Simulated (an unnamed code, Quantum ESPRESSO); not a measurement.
# Screening and band shifts of 1T-SnF2, 2 layers, AA' stacking, part 4 of 6

Aim: how 1T-SnF2, 2 layers, AA' stacking screens a field along its normal, and what the field does to its bands.

Quantum ESPRESSO 7.5; plane-wave DFT, PBE, GBRV ultrasoft pseudopotentials; geometry and cross-check by the unnamed code with PAW datasets.

So far. Step 5 (Bands along a path: no field): Along this path the valence top lies at K and the conduction bottom at Γ. Step 6 (Self-consistent run: field 0.1 V/Å): The dipole goes from -0.0408 to -0.0015 e Å, 0.3935 e Å per V/Å.

## 7. Potential by pp.x

File f1.pot.in:

```
&inputpp
  prefix = 'f1'
  outdir = './out'
  filplot = 'f1.pot.dat'
  plot_num = 11
/
```

Started as:

```console
$ OMP_NUM_THREADS=1 mpirun -n 4 pp.x -in f1.pot.in > f1.pot.out
```

This step gave:

```
slope of the potential above                                          : 0.1000 eV/Å
upper vacuum line continued to the top atoms, over the valence top    : 6.007 eV
slope of the potential below                                          : 0.09998 eV/Å
lower vacuum line continued to the bottom atoms, over the valence top : 5.450 eV
```

The slope in the vacuum is 0.100 eV/Å for an applied 0.10 V/Å, as it should be.

## 8. Ground state: field 0.2 V/Å

File f2.in:

```
&control
  prefix = 'f2'
  outdir = './out'
  pseudo_dir = './pseudo'
  calculation = 'scf'
  tprnfor = .true.
  tefield = .true.
  dipfield = .true.
/
&system
  ibrav = 0
  nat = 6
  ntyp = 2
  ecutwfc = 40
  ecutrho = 200
  occupations = 'smearing'
  smearing = 'fd'
  degauss = 0.004
  edir = 3
  emaxpos = 0.97
  eopreg = 0.04
  eamp = 0.00388938
/
&electrons
  conv_thr = 1e-09
  mixing_beta = 0.4
  electron_maxstep = 120
  mixing_mode = 'plain'
  startingpot = 'file'
/
ATOMIC_SPECIES
  F   18.9984  f_pbe_v1.4.uspp.F.UPF
  Sn  118.7100  sn_pbe_v1.4.uspp.F.UPF
CELL_PARAMETERS angstrom
  3.94996046921030 -0.00000000000000 0.00000000000000
  -1.97498023460515 3.42076611028042 -0.00000000000000
  0.00000000000000 -0.00000000000000 24.84992745760000
ATOMIC_POSITIONS crystal
  F   0.666666666667 0.333333333333 0.391501855852
  Sn  0.000000000000 -0.000000000000 0.428617760411
  F   0.333333333333 0.666666666667 0.465642190270
  F   0.666666666667 0.333333333333 0.533276649074
  Sn  0.333333333333 0.666666666667 0.573087713644
  F   -0.000000000000 0.000000000000 0.607873830748
K_POINTS automatic
  12 12 1 0 0 0
```

Started as:

```console
$ cp -r out/f0.save out/f2.save
$ OMP_NUM_THREADS=1 mpirun -n 4 pw.x -nk 4 -in f2.in > f2.out
```

Output:

```text
[banner, memory and clock lines left out]
Program PWSCF v.7.5 starts
[...]
number of electrons       =        56.00
     number of Kohn-Sham states=           34
     kinetic-energy cutoff     =      40.0000  Ry
     charge density cutoff     =     200.0000  Ry
[...]
number of k points=    74  Fermi-Dirac smearing, width (Ry)=  0.0040
[...]
Dense  grid:   108151 G-vectors     FFT dimensions: (  36,  36, 216)
[...]
The initial density is read from file :
[...]
negative rho (up, down):  3.586E-04 0.000E+00
[...]
Starting wfcs are   34 randomized atomic wfcs
[...]
negative rho (up, down):  3.577E-04 0.000E+00
[...]
estimated scf accuracy    <       0.00944447 Ry
[...]
negative rho (up, down):  3.577E-04 0.000E+00
[...]
estimated scf accuracy    <       0.00865909 Ry
[...]
negative rho (up, down):  3.578E-04 0.000E+00
[...]
estimated scf accuracy    <       0.00002379 Ry
[...]
negative rho (up, down):  3.579E-04 0.000E+00
[...]
estimated scf accuracy    <       0.00000512 Ry
[...]
negative rho (up, down):  3.581E-04 0.000E+00
[...]
estimated scf accuracy    <       0.00000099 Ry
[...]
negative rho (up, down):  3.582E-04 0.000E+00
[...]
estimated scf accuracy    <       0.00000017 Ry
[...]
negative rho (up, down):  3.583E-04 0.000E+00
[...]
estimated scf accuracy    <       0.00000001 Ry
[...]
negative rho (up, down):  3.583E-04 0.000E+00
[...]
estimated scf accuracy    <          6.3E-09 Ry
[...]
negative rho (up, down):  3.583E-04 0.000E+00
[...]
Computed dipole along edir(3) :
        Dipole                0.0714 Ry au,          0.1815 Debye
        Dipole field          0.0004 Ry au,
        E field amplitude [Ha a.u.]:  3.8894E-03
        Potential amp.        0.3150 Ry
        Total length         45.0812 bohr
[...]
the Fermi energy is    -1.2070 ev
!    total energy              =    -513.24178051 Ry
     estimated scf accuracy    <          1.6E-10 Ry
     smearing contrib. (-TS)   =      -0.00000000 Ry
     internal energy E=F+TS    =    -513.24178051 Ry
[...]
one-electron contribution =   -3616.16070012 Ry
     hartree contribution      =    1828.44316613 Ry
     xc contribution           =    -123.31929884 Ry
     ewald contribution        =    1397.79557949 Ry
     electric field correction =      -0.00052717 Ry
     convergence has been achieved in   9 iterations
     negative rho (up, down):  3.583E-04 0.000E+00
[...]
Total force =     0.009445     Total SCF correction =     0.000030
[...]
```

Numbers from this step:

* free energy: -6983.0102 eV
* Fermi energy: -1.207 eV
* dipole along the normal: 0.03779 e·Å
* valence top, on the run's zero: -2.130 eV
* conduction bottom, on the run's zero: -0.3393 eV
* gap by band count: 1.791 eV

The dipole goes from -0.0408 to 0.0378 e Å, 0.3930 e Å per V/Å.

## 9. Electrostatic potential

File f2.pot.in:

```
&inputpp
  prefix = 'f2'
  outdir = './out'
  filplot = 'f2.pot.dat'
  plot_num = 11
/
```

Started as:

```console
$ OMP_NUM_THREADS=1 mpirun -n 4 pp.x -in f2.pot.in > f2.pot.out
```

Read from the output:

| Property | Result |
| --- | --- |
| slope of the potential above | 0.2000 eV/Å |
| upper vacuum line continued to the top atoms, over the valence top | 5.963 eV |
| slope of the potential below | 0.2000 eV/Å |
| lower vacuum line continued to the bottom atoms, over the valence top | 5.394 eV |

The slope in the vacuum is 0.200 eV/Å for an applied 0.20 V/Å, as it should be.

## 10. Bands along a path: field 0.2 V/Å

File f2.bands.in:

```
&control
  prefix = 'f2.bands'
  outdir = './out'
  pseudo_dir = './pseudo'
  calculation = 'bands'
  tefield = .true.
  dipfield = .true.
/
&system
  ibrav = 0
  nat = 6
  ntyp = 2
  ecutwfc = 40
  ecutrho = 200
  occupations = 'smearing'
  smearing = 'fd'
  degauss = 0.004
  edir = 3
  emaxpos = 0.97
  eopreg = 0.04
  eamp = 0.00388938
  nbnd = 34
/
&electrons
  conv_thr = 1e-07
  mixing_beta = 0.4
  electron_maxstep = 120
  mixing_mode = 'local-TF'
/
ATOMIC_SPECIES
  F   18.9984  f_pbe_v1.4.uspp.F.UPF
  Sn  118.7100  sn_pbe_v1.4.uspp.F.UPF
CELL_PARAMETERS angstrom
  3.94996046921030 -0.00000000000000 0.00000000000000
  -1.97498023460515 3.42076611028042 -0.00000000000000
  0.00000000000000 -0.00000000000000 24.84992745760000
ATOMIC_POSITIONS crystal
  F   0.666666666667 0.333333333333 0.391501855852
  Sn  0.000000000000 -0.000000000000 0.428617760411
  F   0.333333333333 0.666666666667 0.465642190270
  F   0.666666666667 0.333333333333 0.533276649074
  Sn  0.333333333333 0.666666666667 0.573087713644
  F   -0.000000000000 0.000000000000 0.607873830748
K_POINTS crystal_b
4
  0.0000000000 0.0000000000 0.0000000000 14
  0.5000000000 0.0000000000 0.0000000000 14
  0.3333333333 0.3333333333 0.0000000000 14
  0.0000000000 0.0000000000 0.0000000000 1
```

Started as:

```console
$ cp -r out/f2.save out/f2.bands.save
$ cp out/f2.xml out/f2.bands.xml
$ OMP_NUM_THREADS=1 mpirun -n 4 pw.x -nk 4 -in f2.bands.in > f2.bands.out
```

Output:

```text
[banner, memory and clock lines left out]
Program PWSCF v.7.5 starts
[citation notice left out]

[...]
bravais-lattice index     =            0
     lattice parameter (alat)  =       7.4643  a.u.
     unit-cell volume          =    2265.8850 (a.u.)^3
     number of atoms/cell      =            6
     number of atomic types    =            2
     number of electrons       =        56.00
     number of Kohn-Sham states=           34
     kinetic-energy cutoff     =      40.0000  Ry
     charge density cutoff     =     200.0000  Ry
     Exchange-correlation=  SLA  PW   PBX  PBC
                           (   1   4   3   4   0   0   0)

[...]
PseudoPot. # 1 for F  read from file:
     ./pseudo/f_pbe_v1.4.uspp.F.UPF
     Pseudo is Ultrasoft, Zval =  7.0
     Generated by new atomic code, or converted to UPF format
     Using radial grid of  799 points,  4 beta functions with:
                l(1) =   0
                l(2) =   0
                l(3) =   1
                l(4) =   1
     Q(r) pseudized with  8 coefficients,  rinner =    0.950   0.950   0.950

     PseudoPot. # 2 for Sn read from file:
     ./pseudo/sn_pbe_v1.4.uspp.F.UPF
     Pseudo is Ultrasoft + core correction, Zval = 14.0
     Generated by new atomic code, or converted to UPF format
     Using radial grid of  891 points,  6 beta functions with:
                l(1) =   0
                l(2) =   0
                l(3) =   1
                l(4) =   1
                l(5) =   2
                l(6) =   2
     Q(r) pseudized with  8 coefficients,  rinner =    1.350   1.350   1.350
                                                       1.350   1.350

     atomic species   valence    mass     pseudopotential
     F                 7.00    18.99840     F ( 1.00)
     Sn               14.00   118.71000     Sn( 1.00)

     No symmetry found

[...]
number of k points=    43  Fermi-Dirac smearing, width (Ry)=  0.0040
[...]
Dense  grid:   108151 G-vectors     FFT dimensions: (  36,  36, 216)

     Smooth grid:    77241 G-vectors     FFT dimensions: (  32,  32, 192)

     The potential is recalculated from file :
     ./out/f2.bands.save/charge-density

     negative rho (up, down):  3.583E-04 0.000E+00

     Adding external electric field

     Computed dipole along edir(3) :
        Dipole                0.0714 Ry au,          0.1815 Debye
        Dipole field          0.0004 Ry au,

        E field amplitude [Ha a.u.]:  3.8894E-03
        Potential amp.        0.3150 Ry
        Total length         45.0812 bohr

     Starting wfcs are   34 randomized atomic wfcs

     Band Structure Calculation
     Davidson diagonalization with overlap

     ethr =  1.79E-10,  avg # of iterations = 37.5

     End of band structure calculation

          k = 0.0000 0.0000 0.0000 (  9713 PWs)   bands (ev):

   -25.1497 -24.6188 -24.1960 -23.7719 -23.3440 -23.3440 -23.3259 -23.3066
   -23.3066 -22.4405 -22.4405 -22.4190 -22.4190 -22.3995  -8.4049  -7.4460
    -6.6365  -6.6365  -6.3583  -6.3463  -6.3463  -5.6437  -5.6437  -5.5503
    -5.5503  -5.3714  -4.8615  -3.8007  -0.3393   1.2139   1.9593   2.8080
     3.3695   3.3695

          k = 0.0357 0.0206 0.0000 (  9709 PWs)   bands (ev):

   -25.1480 -24.6222 -24.1942 -23.7763 -23.3441 -23.3424 -23.3263 -23.3062
   -23.3036 -22.4405 -22.4392 -22.4186 -22.4165 -22.3991  -8.4222  -7.4715
    -6.6723  -6.6558  -6.3629  -6.3340  -6.3160  -5.6799  -5.6789  -5.5205
    -5.5183  -5.3337  -4.8498  -3.7858  -0.3261   1.2230   1.9753   2.8202
     3.3376   3.3783

[...]
```

Band numbers count within the set of bands kept for display. Electronic bands along the path, in eV, zero at the highest filled level of the SCF mesh; v1 is the highest filled band, c1 the lowest empty one:

| point | v4 | v3 | v2 | v1 | c1 | c2 | c3 | c4 |
| --- | --- | --- | --- | --- | --- | --- | --- | --- |
| Γ | -3.42 | -3.24 | -2.73 | -1.67 | 1.79 | 3.34 | 4.09 | 4.94 |
| halfway | -3.12 | -2.79 | -1.95 | -0.99 | 2.31 | 3.62 | 4.49 | 4.89 |
| M | -3.01 | -2.81 | -1.11 | -0.21 | 2.66 | 3.38 | 4.37 | 5.05 |
| halfway | -2.87 | -2.76 | -1.03 | -0.11 | 3.02 | 3.67 | 4.54 | 5.00 |
| K | -2.81 | -2.74 | -0.93 | 0.00 | 3.41 | 4.22 | 4.51 | 5.20 |
| halfway | -2.99 | -2.78 | -1.73 | -0.80 | 2.49 | 3.70 | 4.41 | 5.07 |
| Γ | -3.42 | -3.24 | -2.73 | -1.67 | 1.79 | 3.34 | 4.09 | 4.94 |

Upper empty bands that drop with the field can be states of the vacuum, held by the sawtooth; they depend on the cell's width.

Along this path the valence top lies at K and the conduction bottom at Γ.

## 11. SCF with pw.x: field 0.4 V/Å

f3.in, as its differences from the input of step 8:

```diff
@@ -1,3 +1,3 @@
 &control
-  prefix = 'f2'
+  prefix = 'f3'
   outdir = './out'
@@ -21,3 +21,3 @@
   eopreg = 0.04
-  eamp = 0.00388938
+  eamp = 0.00777876
 /
```

Started as:

```console
$ cp -r out/f0.save out/f3.save
$ OMP_NUM_THREADS=1 mpirun -n 4 pw.x -nk 4 -in f3.in > f3.out
```

Output:

```text
[banner, memory and clock lines left out]
Program PWSCF v.7.5 starts
[...]
number of electrons       =        56.00
     number of Kohn-Sham states=           34
     kinetic-energy cutoff     =      40.0000  Ry
     charge density cutoff     =     200.0000  Ry
[...]
number of k points=    74  Fermi-Dirac smearing, width (Ry)=  0.0040
[...]
Dense  grid:   108151 G-vectors     FFT dimensions: (  36,  36, 216)
[...]
The initial density is read from file :
[...]
negative rho (up, down):  3.586E-04 0.000E+00
[...]
Starting wfcs are   34 randomized atomic wfcs
[...]
negative rho (up, down):  3.539E-04 0.000E+00
[...]
estimated scf accuracy    <       0.03896858 Ry
[...]
negative rho (up, down):  3.544E-04 0.000E+00
[...]
estimated scf accuracy    <       0.03661958 Ry
[...]
negative rho (up, down):  3.549E-04 0.000E+00
[...]
estimated scf accuracy    <       0.00013878 Ry
[...]
negative rho (up, down):  3.554E-04 0.000E+00
[...]
estimated scf accuracy    <       0.00003140 Ry
[...]
negative rho (up, down):  3.563E-04 0.000E+00
[...]
estimated scf accuracy    <       0.00000473 Ry
[...]
negative rho (up, down):  3.568E-04 0.000E+00
[...]
estimated scf accuracy    <       0.00000103 Ry
[...]
negative rho (up, down):  3.570E-04 0.000E+00
[...]
estimated scf accuracy    <       0.00000010 Ry
[...]
negative rho (up, down):  3.571E-04 0.000E+00
[...]
estimated scf accuracy    <       0.00000007 Ry
[...]
negative rho (up, down):  3.571E-04 0.000E+00
[...]
estimated scf accuracy    <          2.1E-09 Ry
[...]
negative rho (up, down):  3.571E-04 0.000E+00
[...]
Computed dipole along edir(3) :
        Dipole                0.2201 Ry au,          0.5595 Debye
        Dipole field          0.0012 Ry au,
        E field amplitude [Ha a.u.]:  7.7788E-03
        Potential amp.        0.5913 Ry
        Total length         45.0812 bohr
[...]
the Fermi energy is    -1.1717 ev
!    total energy              =    -513.24291415 Ry
     estimated scf accuracy    <          2.4E-10 Ry
     smearing contrib. (-TS)   =      -0.00000000 Ry
     internal energy E=F+TS    =    -513.24291415 Ry
[...]
one-electron contribution =   -3616.14982794 Ry
     hartree contribution      =    1828.43344887 Ry
     xc contribution           =    -123.31895853 Ry
     ewald contribution        =    1397.79557949 Ry
     electric field correction =      -0.00315605 Ry
     convergence has been achieved in  10 iterations
     negative rho (up, down):  3.571E-04 0.000E+00
[...]
Total force =     0.017539     Total SCF correction =     0.000083
[...]
```

Numbers from this step:

| Property | Result |
| --- | --- |
| free energy | -6983.0256 eV |
| Fermi energy | -1.172 eV |
| dipole along the normal | 0.1165 e·Å |
| valence top, on the run's zero | -1.994 eV |
| conduction bottom, on the run's zero | -0.4030 eV |
| gap by band count | 1.591 eV |

The dipole goes from -0.0408 to 0.1165 e Å, 0.3932 e Å per V/Å.

## 12. Potential by pp.x

File f3.pot.in:

```
&inputpp
  prefix = 'f3'
  outdir = './out'
  filplot = 'f3.pot.dat'
  plot_num = 11
/
```

Started as:

```console
$ OMP_NUM_THREADS=1 mpirun -n 4 pp.x -in f3.pot.in > f3.pot.out
```

This step gave:

| Property | Result |
| --- | --- |
| slope of the potential above | 0.4000 eV/Å |
| upper vacuum line continued to the top atoms, over the valence top | 5.876 eV |
| slope of the potential below | 0.4000 eV/Å |
| lower vacuum line continued to the bottom atoms, over the valence top | 5.285 eV |

The slope in the vacuum is 0.400 eV/Å for an applied 0.40 V/Å, as it should be.

Each curve counts from the valence top of its own run.

The runs together. Table of potential energy by z:

| z (Å) | potential at 0 V/Å (eV) | potential at 0.1 V/Å (eV) | potential at 0.2 V/Å (eV) | potential at 0.4 V/Å (eV) |
| --- | --- | --- | --- | --- |
| 0 | 5.64 | 5.10 | 4.56 | 3.49 |
| 1 | 5.51 | 4.58 | 3.65 | 1.79 |
| 2 | 5.51 | 4.68 | 3.85 | 2.19 |
| 3 | 5.51 | 4.78 | 4.05 | 2.59 |
| 4 | 5.51 | 4.88 | 4.25 | 2.99 |
| 5 | 5.51 | 4.98 | 4.45 | 3.39 |
| 6 | 5.51 | 5.08 | 4.65 | 3.79 |
| 7 | 5.51 | 5.18 | 4.85 | 4.19 |
| 8 | 5.47 | 5.24 | 5.01 | 4.55 |
| 9 | 4.35 | 4.20 | 4.05 | 3.77 |
| 10 | -6.40 | -6.50 | -6.61 | -6.81 |
| 11 | -8.12 | -8.21 | -8.31 | -8.50 |
| 12 | 1.87 | 1.80 | 1.73 | 1.59 |
| 13 | -0.158 | -0.183 | -0.208 | -0.258 |
| 14 | -8.12 | -8.12 | -8.12 | -8.13 |
| 15 | -5.39 | -5.39 | -5.38 | -5.36 |
| 16 | 5.39 | 5.44 | 5.50 | 5.61 |
| 17 | 6.03 | 6.17 | 6.32 | 6.61 |
| 18 | 6.05 | 6.30 | 6.54 | 7.03 |
| 19 | 6.05 | 6.40 | 6.74 | 7.43 |
| 20 | 6.05 | 6.50 | 6.94 | 7.83 |
| 21 | 6.05 | 6.60 | 7.14 | 8.23 |
| 22 | 6.05 | 6.70 | 7.34 | 8.63 |
| 23 | 6.05 | 6.80 | 7.54 | 9.03 |
| 24 | 6.05 | 6.90 | 7.74 | 9.43 |

## 13. Bands along a path: field 0.4 V/Å

f3.bands.in, as its differences from the input of step 10:

```diff
@@ -1,3 +1,3 @@
 &control
-  prefix = 'f2.bands'
+  prefix = 'f3.bands'
   outdir = './out'
@@ -20,3 +20,3 @@
   eopreg = 0.04
-  eamp = 0.00388938
+  eamp = 0.00777876
   nbnd = 34
```

Started as:

```console
$ cp -r out/f3.save out/f3.bands.save
$ cp out/f3.xml out/f3.bands.xml
$ OMP_NUM_THREADS=1 mpirun -n 4 pw.x -nk 4 -in f3.bands.in > f3.bands.out
```

Output:

```text
[banner, memory and clock lines left out]
Program PWSCF v.7.5 starts
[citation notice left out]

[...]
bravais-lattice index     =            0
     lattice parameter (alat)  =       7.4643  a.u.
     unit-cell volume          =    2265.8850 (a.u.)^3
     number of atoms/cell      =            6
     number of atomic types    =            2
     number of electrons       =        56.00
     number of Kohn-Sham states=           34
     kinetic-energy cutoff     =      40.0000  Ry
     charge density cutoff     =     200.0000  Ry
     Exchange-correlation=  SLA  PW   PBX  PBC
                           (   1   4   3   4   0   0   0)

[...]
PseudoPot. # 1 for F  read from file:
     ./pseudo/f_pbe_v1.4.uspp.F.UPF
     Pseudo is Ultrasoft, Zval =  7.0
     Generated by new atomic code, or converted to UPF format
     Using radial grid of  799 points,  4 beta functions with:
                l(1) =   0
                l(2) =   0
                l(3) =   1
                l(4) =   1
     Q(r) pseudized with  8 coefficients,  rinner =    0.950   0.950   0.950

     PseudoPot. # 2 for Sn read from file:
     ./pseudo/sn_pbe_v1.4.uspp.F.UPF
     Pseudo is Ultrasoft + core correction, Zval = 14.0
     Generated by new atomic code, or converted to UPF format
     Using radial grid of  891 points,  6 beta functions with:
                l(1) =   0
                l(2) =   0
                l(3) =   1
                l(4) =   1
                l(5) =   2
                l(6) =   2
     Q(r) pseudized with  8 coefficients,  rinner =    1.350   1.350   1.350
                                                       1.350   1.350

     atomic species   valence    mass     pseudopotential
     F                 7.00    18.99840     F ( 1.00)
     Sn               14.00   118.71000     Sn( 1.00)

     No symmetry found

[...]
number of k points=    43  Fermi-Dirac smearing, width (Ry)=  0.0040
[...]
Dense  grid:   108151 G-vectors     FFT dimensions: (  36,  36, 216)

     Smooth grid:    77241 G-vectors     FFT dimensions: (  32,  32, 192)

     The potential is recalculated from file :
     ./out/f3.bands.save/charge-density

     negative rho (up, down):  3.571E-04 0.000E+00

     Adding external electric field

     Computed dipole along edir(3) :
        Dipole                0.2201 Ry au,          0.5595 Debye
        Dipole field          0.0012 Ry au,

        E field amplitude [Ha a.u.]:  7.7788E-03
        Potential amp.        0.5913 Ry
        Total length         45.0812 bohr

     Starting wfcs are   34 randomized atomic wfcs

     Band Structure Calculation
     Davidson diagonalization with overlap

     ethr =  1.79E-10,  avg # of iterations = 55.6

     End of band structure calculation

          k = 0.0000 0.0000 0.0000 (  9713 PWs)   bands (ev):

   -25.1845 -24.6960 -24.0759 -23.6312 -23.4027 -23.4027 -23.3835 -23.3654
   -23.3654 -22.3075 -22.3075 -22.2847 -22.2847 -22.2672  -8.4455  -7.3404
    -6.6550  -6.6550  -6.4387  -6.4387  -6.3577  -5.5404  -5.5404  -5.4392
    -5.3939  -5.3939  -4.7295  -3.7034  -0.4029   0.6822   1.3335   2.0221
     3.3136   3.3136

          k = 0.0357 0.0206 0.0000 (  9709 PWs)   bands (ev):

   -25.1826 -24.6998 -24.0742 -23.6353 -23.4027 -23.4010 -23.3840 -23.3650
   -23.3624 -22.3076 -22.3063 -22.2842 -22.2824 -22.2665  -8.4632  -7.3664
    -6.6936  -6.6787  -6.4291  -6.4218  -6.3361  -5.5828  -5.5672  -5.4141
    -5.3707  -5.3443  -4.7222  -3.6871  -0.3901   0.6986   1.3430   2.0369
     3.2717   3.3224

[...]
```

Read from the output:

```
conduction bottom, on the run's zero : -0.4029 eV
```

Band numbers count within the set of bands kept for display. The electronic bands at the labelled points (eV, zero at the highest filled level of the SCF mesh; v1 is the highest filled band, c1 the lowest empty one):

| point | v4 | v3 | v2 | v1 | c1 | c2 | c3 | c4 |
| --- | --- | --- | --- | --- | --- | --- | --- | --- |
| Γ | -3.40 | -3.40 | -2.74 | -1.71 | 1.59 | 2.68 | 3.33 | 4.02 |
| halfway | -3.13 | -2.79 | -2.13 | -1.00 | 2.10 | 3.47 | 3.58 | 4.35 |
| M | -3.03 | -2.79 | -1.31 | -0.21 | 2.46 | 3.29 | 4.24 | 5.06 |
| halfway | -2.90 | -2.74 | -1.22 | -0.11 | 2.82 | 3.55 | 4.46 | 4.97 |
| K | -2.84 | -2.72 | -1.12 | 0.00 | 3.21 | 4.08 | 4.32 | 5.15 |
| halfway | -3.02 | -2.77 | -1.92 | -0.80 | 2.29 | 3.61 | 3.76 | 4.33 |
| Γ | -3.40 | -3.40 | -2.74 | -1.71 | 1.59 | 2.68 | 3.33 | 4.02 |

Upper empty bands that drop with the field can be states of the vacuum, held by the sawtooth; they depend on the cell's width.

Along this path the valence top lies at K and the conduction bottom at Γ.

[end of part 4 of 6]

[Logs are printed without paths, hosts, clocks, repeated set-up lines and the standing remarks that a program may print on its own settings, such as how far it seeks lower states.]

[Hosts, paths, dates, database ids (printed as entryN), source tags and the programs' standing remarks are cut or masked in the printed files.]

[Maps of the electrostatic potential energy from the unnamed code leave out the sawtooth potential of an applied field or a dipole correction, so their vacuum need not be flat; planar profiles and work functions include it.]
